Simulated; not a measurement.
**What TiSi (model cell, started as layered BN type) distorts into**

Aim: this structure of TiSi (model cell, started as layered BN type) is to be tested for unstable modes, and one is followed downhill.

Method: DFT PBEsol, scalar-relativistic, plane waves, PAW.

This is a report of a sequence of runs, with most program output left out.

The structure was built from a prototype and need not be the compound's stable phase.

### 1. The starting structure

It takes space group P6_3/mmc (No. 194, hexagonal). The conventional cell has a = 4.346 Å, b = 4.346 Å, c = 4.903 Å, α = 90.00°, β = 90.00°, γ = 120.00°. Nearest to Ti lie 5 Si at 2.45 to 2.51 Å. Nearest to Si lie 5 Ti at 2.45 to 2.51 Å. Farther neighbours are not listed.

### 2. Phonons on a q mesh

The cell comes from relaxations at this level that are not shown. Stability and thermal properties need the whole zone. Linear response on a 3×3×2 q mesh gives force constants as far as a supercell of that size would.

Input file input.yaml:

```yaml
crystal:
  lattice:
    - [4.3456968558, 0.0, 0.0]
    - [-2.1728484279, 3.7634838742, 0.0]
    - [0.0, 0.0, 4.9033771216]
  atoms:
    - { symbol: Ti, position: [0.3333333333, 0.6666666667, 0.25] }
    - { symbol: Ti, position: [0.6666666667, 0.3333333333, 0.75] }
    - { symbol: Si, position: [0.6666666667, 0.3333333333, 0.25] }
    - { symbol: Si, position: [0.3333333333, 0.6666666667, 0.75] }
kpoints:
  mp_grid: { grid: [12, 12, 8] }
hamiltonian:
  xc: pbesol
scf:
  occupations: { method: methfessel_paxton, width: 0.2 }
output:
  eigenvalues: true
phonons:
  method: dfpt
  qmesh: [3, 3, 2]
  temperatures: { t_max: 1000, t_step: 50 }
  qpath:
    path:
      - [[0.0, 0.0, 0.0], [0.5, 0.0, 0.0], [0.33333333, 0.33333333, 0.0], [0.0, 0.0, 0.0], [0.0, 0.0, 0.5], [0.5, 0.0, 0.5], [0.33333333, 0.33333333, 0.5], [0.0, 0.0, 0.5]]
      - [[0.5, 0.0, 0.5], [0.5, 0.0, 0.0]]
      - [[0.33333333, 0.33333333, 0.5], [0.33333333, 0.33333333, 0.0]]
    npoints: 10
```

Started as:

```console
dft run input.yaml --threads 4 --pin off --max-ram 7168MiB --backend cpu --events-out ev --progress --plain --runs-dir out
```

Run time: 4.6 min. Hardware: 4 threads of Arm Neoverse V2, shared host; peak memory 1.8 GiB; 18 min of CPU time.

This step gave:

```
volume per atom                                         : 20.05 Å³
gap on the k-mesh                                       : 0 eV
sum-rule residual before enforcement                    : 2.88e-5 eV/Å²
lowest frequency on the path                            : -21.65 cm⁻¹
point group                                             : 6/mmm
highest frequency on the path or at a solved wavevector : 447.8 cm⁻¹
highest optical mode at the zone centre (no LO-TO term) : 442.7 cm⁻¹
lowest optical zone-centre mode                         : 114.8 cm⁻¹
lowest mode on the q mesh (acoustic modes at Γ apart)   : -21.52 cm⁻¹
```

Frequencies (cm⁻¹) solved at each irreducible wavevector; negative means imaginary. Frequencies by wavevector, by row:

| q in reciprocal lattice units | star | mode 1 | mode 2 | mode 3 | mode 4 | mode 10 | mode 11 | mode 12 |
| --- | --- | --- | --- | --- | --- | --- | --- | --- |
| 0 0 0 | 1 | 0 | 0 | 0 | 114.8 | 359.2 | 430.6 | 442.7 |
| 0 0 -0.5 | 1 | 94.4 | 94.4 | 94.4 | 94.4 | 347.3 | 357.4 | 357.4 |
| 0 0.3333 0 | 6 | -21.5 | 61.5 | 107.1 | 155.6 | 372.6 | 440 | 444.2 |
| 0 0.3333 -0.5 | 6 | 88.3 | 88.3 | 173.5 | 173.5 | 357.4 | 361.6 | 361.6 |
| 0.3333 0.3333 0 | 2 | 46.3 | 91 | 91 | 128 | 373.5 | 444.8 | 444.8 |
| 0.3333 0.3333 -0.5 | 2 | 64.7 | 64.7 | 230 | 230 | 362.7 | 363.2 | 363.2 |

Interpolated from a 3×3×2 q mesh. Phonon branches along the path, in cm⁻¹:

| point | branch 1 | branch 2 | branch 3 | branch 4 | branch 9 | branch 10 | branch 11 | branch 12 |
| --- | --- | --- | --- | --- | --- | --- | --- | --- |
| Γ | 0 | 0 | 0 | 115 | 359 | 359 | 431 | 443 |
| halfway | -20 | 49 | 110 | 126 | 347 | 369 | 439 | 442 |
| M | -22 | 74 | 103 | 153 | 343 | 376 | 440 | 448 |
| halfway | 31 | 79 | 100 | 139 | 347 | 375 | 442 | 447 |
| K | 46 | 91 | 91 | 128 | 350 | 374 | 445 | 445 |
| halfway | 11 | 56 | 108 | 138 | 344 | 370 | 441 | 442 |
| Γ | 0 | 0 | 0 | 115 | 359 | 359 | 431 | 443 |
| halfway | 41 | 41 | 144 | 144 | 356 | 356 | 409 | 412 |
| A | 94 | 94 | 94 | 94 | 347 | 347 | 357 | 357 |
| halfway | 90 | 90 | 147 | 147 | 354 | 354 | 360 | 360 |
| L | 88 | 88 | 203 | 203 | 360 | 360 | 363 | 363 |
| halfway | 75 | 75 | 216 | 216 | 362 | 362 | 363 | 363 |
| H | 65 | 65 | 230 | 230 | 363 | 363 | 363 | 363 |
| halfway | 84 | 84 | 163 | 163 | 356 | 356 | 361 | 361 |
| A | 94 | 94 | 94 | 94 | 347 | 347 | 357 | 357 |
| jump to L | 88 | 88 | 203 | 203 | 360 | 360 | 363 | 363 |
| halfway | 34 | 134 | 180 | 198 | 348 | 371 | 413 | 422 |
| M | -22 | 74 | 103 | 153 | 343 | 376 | 440 | 448 |
| jump to H | 65 | 65 | 230 | 230 | 363 | 363 | 363 | 363 |
| halfway | 41 | 108 | 192 | 192 | 354 | 371 | 419 | 419 |
| K | 46 | 91 | 91 | 128 | 350 | 374 | 445 | 445 |

Symmetry leaves 6 wavevectors to solve. The lowest mode among them, the acoustic zeros apart, lies at q = (0, 0.333, 0) and is imaginary, 21.5i cm⁻¹, so the energy falls along it.

### 3. The mode frozen in, largest atomic shift 0 Å

The mode followed lies at q = (0, 0.333, 0) with frequency 21.5i cm⁻¹, the softest among the wavevectors solved. At small amplitude the distorted cell has space group no. 40 by a symmetry search on the positions. The undistorted cell that holds it gives the zero of energy on the same k mesh.

System of this step: TiSi (model cell, started as layered BN type). It takes space group P6_3/mmc (No. 194, hexagonal). The conventional cell has a = 4.346 Å, b = 4.346 Å, c = 4.903 Å, α = 90.00°, β = 90.00°, γ = 120.00°. Nearest to Ti lie 5 Si at 2.45 to 2.51 Å. Nearest to Si lie 5 Ti at 2.45 to 2.51 Å. Farther neighbours are not listed.

Input file input.yaml:

```yaml
crystal:
  lattice:
    - [-4.3456968558, 0.0, 0.0]
    - [0.0, 0.0, -4.9033771216]
    - [-2.1728484279, -11.2904516227, 0.0]
  atoms:
    - { symbol: Ti, position: [0.7777777778, 0.75, 0.4444444444] }
    - { symbol: Ti, position: [0.4444444444, 0.75, 0.1111111111] }
    - { symbol: Ti, position: [0.1111111111, 0.75, 0.7777777778] }
    - { symbol: Ti, position: [0.2222222222, 0.25, 0.5555555556] }
    - { symbol: Ti, position: [0.8888888889, 0.25, 0.2222222222] }
    - { symbol: Ti, position: [0.5555555556, 0.25, 0.8888888889] }
    - { symbol: Si, position: [0.2222222222, 0.75, 0.5555555556] }
    - { symbol: Si, position: [0.8888888889, 0.75, 0.2222222222] }
    - { symbol: Si, position: [0.5555555556, 0.75, 0.8888888889] }
    - { symbol: Si, position: [0.7777777778, 0.25, 0.4444444444] }
    - { symbol: Si, position: [0.4444444444, 0.25, 0.1111111111] }
    - { symbol: Si, position: [0.1111111111, 0.25, 0.7777777778] }
kpoints:
  mp_grid: { grid: [8, 8, 8] }
hamiltonian:
  xc: pbesol
scf:
  occupations: { method: methfessel_paxton, width: 0.2 }
output:
  forces: true
  stress: true
  eigenvalues: true
```

Elapsed: 16 s, on 4 threads; peak memory 1.3 GiB.

This step gave:

* pressure: -2.52e-4 GPa
* energy from the undistorted cell: 0 meV/atom

The run ends at a pressure of 0.00 GPa, with forces up to 0.0025 eV/Å.

### 4. The mode frozen in, largest atomic shift 0.22 Å

The atoms are moved along the unstable eigenvector, the largest shift by 0.22 Å, with the cell fixed.

Input file input.yaml:

```yaml
crystal:
  lattice:
    - [-4.3456968558, 0.0, 0.0]
    - [0.0, 0.0, -4.9033771216]
    - [-2.1728484279, -11.2904516227, 0.0]
  atoms:
    - { symbol: Ti, position: [0.7546863674, 0.75, 0.4444444444] }
    - { symbol: Ti, position: [0.4929195763, 0.75, 0.1111111111] }
    - { symbol: Ti, position: [0.085726552, 0.75, 0.7777777778] }
    - { symbol: Ti, position: [0.1968376662, 0.25, 0.5555555556] }
    - { symbol: Ti, position: [0.9373639376, 0.25, 0.2222222222] }
    - { symbol: Ti, position: [0.532464142, 0.25, 0.8888888889] }
    - { symbol: Si, position: [0.1992093674, 0.75, 0.5555555556] }
    - { symbol: Si, position: [0.939513681, 0.75, 0.2222222222] }
    - { symbol: Si, position: [0.5279427834, 0.75, 0.8888888889] }
    - { symbol: Si, position: [0.7501650088, 0.25, 0.4444444444] }
    - { symbol: Si, position: [0.4950690699, 0.25, 0.1111111111] }
    - { symbol: Si, position: [0.0880982529, 0.25, 0.7777777778] }
kpoints:
  mp_grid: { grid: [8, 8, 8] }
hamiltonian:
  xc: pbesol
scf:
  occupations: { method: methfessel_paxton, width: 0.2 }
output:
  forces: true
  stress: true
  eigenvalues: true
```

Wall time 29 s (4 threads); peak memory 1.3 GiB.

Numbers from this step:

- pressure: -0.3105 GPa
- energy from the undistorted cell: -0.412 meV/atom

The energy, extrapolated to zero smearing, is -0.41 meV/atom against the undistorted cell.

The run ends at a pressure of -0.31 GPa, with forces up to 0.12 eV/Å.

### 5. Energy along the mode, all amplitudes (two of the runs are shown above)

An imaginary frequency means negative curvature, so the energy should fall and then rise again as anharmonic terms take over.

Numbers from this step:

| Quantity | Value |
| --- | --- |
| depth at the lowest point sampled | 0.412 meV/atom |
| largest atomic shift at that point | 0.22 Å |

The energy from the parent by largest atomic shift:

| largest atomic shift (Å) | energy from the parent (meV/atom) |
| --- | --- |
| 0.000 | 0 |
| 0.040 | -0.026 |
| 0.080 | -0.098 |
| 0.140 | -0.258 |
| 0.220 | -0.412 |
| 0.320 | -0.055 |
| 0.450 | 2.41 |
| 0.600 | 9.46 |

Displacement at unit largest shift by atom:

| atom | x (Å) | y (Å) | z (Å) | size |
| --- | --- | --- | --- | --- |
| Ti1 | 0.46 | 0.00 | 0.00 | 0.46 |
| Ti2 | -0.96 | 0.00 | 0.00 | 0.96 |
| Ti3 | 0.50 | 0.00 | 0.00 | 0.50 |
| Ti4 | 0.50 | 0.00 | 0.00 | 0.50 |
| Ti5 | -0.96 | 0.00 | 0.00 | 0.96 |
| Ti6 | 0.46 | 0.00 | 0.00 | 0.46 |
| Si7 | 0.46 | 0.00 | 0.00 | 0.46 |
| Si8 | -1.00 | 0.00 | 0.00 | 1.00 |
| Si9 | 0.55 | 0.00 | 0.00 | 0.55 |
| Si10 | 0.55 | 0.00 | 0.00 | 0.55 |
| Si11 | -1.00 | 0.00 | 0.00 | 1.00 |
| Si12 | 0.46 | 0.00 | 0.00 | 0.46 |

The lowest of the steps tried is at 0.22 Å, 0.412 meV/atom below the parent; the bottom of the well need not coincide with a step.

### 6. Relaxing from the distorted cell

Starting from the lowest point found, all atoms and the cell are let go, so that strain and other modes of the same symmetry can join in.

input.yaml, as its differences from that of step 4:

```diff
@@ -28 +28,6 @@
   eigenvalues: true
+relax:
+  adjacent_minimum: "off"
+  f_tol: 0.002
+  max_steps: 120
+  cell: { stress_tol: 0.03 }
```

It took 8.6 min on 4 threads; peak memory 1.5 GiB.

Relaxation path:

| step | energy less that of the first step (eV) | largest force component (eV/Å) | pressure (GPa) | volume (Å³) |
| --- | --- | --- | --- | --- |
| 1 | 0.0000 | 0.1189 | -0.31 | 240.58 |
| 2 | -0.0074 | 0.0265 | 0.01 | 239.45 |
| 3 | -0.0718 | 0.1117 | -0.04 | 236.72 |
| 4 | -0.2803 | 0.2242 | -0.34 | 232.36 |
| 5 | -0.7406 | 0.3286 | -1.13 | 226.87 |
| 6 | -1.5140 | 0.6298 | -1.96 | 219.58 |
| 7 | -2.5593 | 0.8556 | -1.61 | 210.27 |
| 8 | -3.3543 | 0.5647 | 0.95 | 199.83 |
| 9 | -3.4505 | 0.2504 | 0.40 | 199.25 |
| 10 | -3.4879 | 0.1192 | -0.28 | 201.00 |
| 11 | -3.4941 | 0.0333 | -0.04 | 201.09 |
| 12 | -3.4946 | 0.0066 | 0.01 | 200.87 |
| 13 | -3.4946 | 0.0006 | 0.00 | 200.89 |
| 14* | -3.4931 | 0.0006 | 0.00 | 200.89 |

Relaxation steps marked * repeat the geometry before them on a plane-wave basis chosen anew for their cell, so energy and pressure can jump there.

Forces are held to the 4 operations that the run works with; a distortion that breaks them can't arise in this run.

| cell as run | before | after | change |
| --- | --- | --- | --- |
| a (Å) | 4.346 | 3.432 | -21.0 % |
| b (Å) | 4.903 | 4.994 | +1.8 % |
| c (Å) | 11.498 | 11.845 | +3.0 % |
| β (°) | 79.11 | 81.67 | +3.2 % |
| volume (Å³/atom) | 20.05 | 16.74 | -16.5 % |

The atoms that moved most (Å, as changes of fractional coordinates times the final cell):

| atom | dx | dy | dz | length |
| --- | --- | --- | --- | --- |
| Ti5 | -0.978 | -0.263 | 0.000 | 1.012 |
| Ti2 | -0.978 | 0.263 | 0.000 | 1.012 |
| Si11 | -0.970 | 0.277 | 0.000 | 1.009 |
| Si8 | -0.970 | -0.277 | 0.000 | 1.009 |
| Ti1 | 0.493 | 0.518 | 0.000 | 0.715 |
| Ti6 | 0.493 | -0.518 | 0.000 | 0.715 |
| Si10 | 0.477 | 0.506 | 0.000 | 0.696 |
| Si9 | 0.477 | -0.506 | 0.000 | 0.696 |

The relaxed structure:

```xyz
12
Lattice="-3.4325 0.0000 0.0000 0.0000 0.0000 -4.9937 -1.7162 -11.7200 0.0000" Properties=species:S:1:pos:R:3 pbc="T T T"
Ti   -2.8604   -4.6913   -3.7453
Ti   -2.8604   -1.0393   -3.7453
Ti   -1.1441   -9.1351   -3.7453
Ti   -1.1441   -6.4916   -1.2484
Ti   -4.5766   -2.8673   -1.2484
Ti   -2.8604  -10.9354   -1.2484
Si   -1.1442   -6.6441   -3.7453
Si   -4.5767   -2.8812   -3.7453
Si   -2.8604  -10.9237   -3.7453
Si   -2.8604   -4.7030   -1.2484
Si   -2.8604   -1.0254   -1.2484
Si   -1.1442   -8.9826   -1.2484
```

Numbers from this step:

```
pressure        : 0.004948 GPa
volume per atom : 16.74 Å³
```

The distorted start has space group Ama2; the relaxation ends in Cmcm.

### 7. The phases reached

The phases reached along the modes that were followed are set side by side.

Energies are those of the first relaxation, on the mesh of the frozen mode; space group, volume and gap are those of the last relaxation. Phases, by row:

| mode frozen in | space group | energy from parent (meV/atom) | volume (Å³/atom) | gap on mesh (eV) | lowest zone-centre optical mode (cm⁻¹) | largest shift (Å) |
| --- | --- | --- | --- | --- | --- | --- |
| parent | P6_3/mmc | 0 | 20.05 | 0 | – | – |
| q = (0, 0.333, 0), 22i cm⁻¹ | Cmcm | -291.4 | 16.74 | 0 | – | 1.177 |

### 8. Results

| Item | Value |
| --- | --- |
| unstable mode of the parent | q = (0, 0.333, 0), 22i cm⁻¹ |
| depth at the lowest point sampled | 0.412 meV/atom |
| largest atomic shift at that point | 0.22 Å |
| space group reached (within 0.01 Å) | Cmcm |
| energy gained over the parent (first relaxation, on the mesh of the frozen mode) | 291 meV/atom |
| volume per atom, phase reached | 16.7 Å³ |

What this shows: Along this mode the structure falls into Cmcm, 291 meV/atom below the parent. At the parent's cell the well is 0.412 meV/atom deep on the steps tried, with its lowest point at a shift of 0.22 Å. Relaxing atoms and cell changes the gain by +290.95 meV/atom against the lowest step (energies at zero smearing). Most of the total comes from this relaxation. The modes of the phase reached were not computed on this path. How so shallow a well moves with the k mesh was not tested. Each path keeps the symmetry of its pattern, so a lower phase may lie along a pattern not tried. With no gap, or one that is small against the smearing, the frequencies hang on the k mesh and the smearing, most of all near Kohn anomalies. The volume moved by more than a tenth on the k mesh of the start, so the energy gain is rough. A phonon run warned that its eigensolver left some bands unconverged in a pass. The starting cell was built on a prototype and not taken from a measurement, so the phase need not exist.

[Logs are printed without paths, hosts, clocks, repeated set-up lines and the standing remarks that a program may print on its own settings, such as how far it seeks lower states.]

[Hosts, paths, dates, database ids (printed as entryN), source tags and the programs' standing remarks are cut or masked in the printed files.]
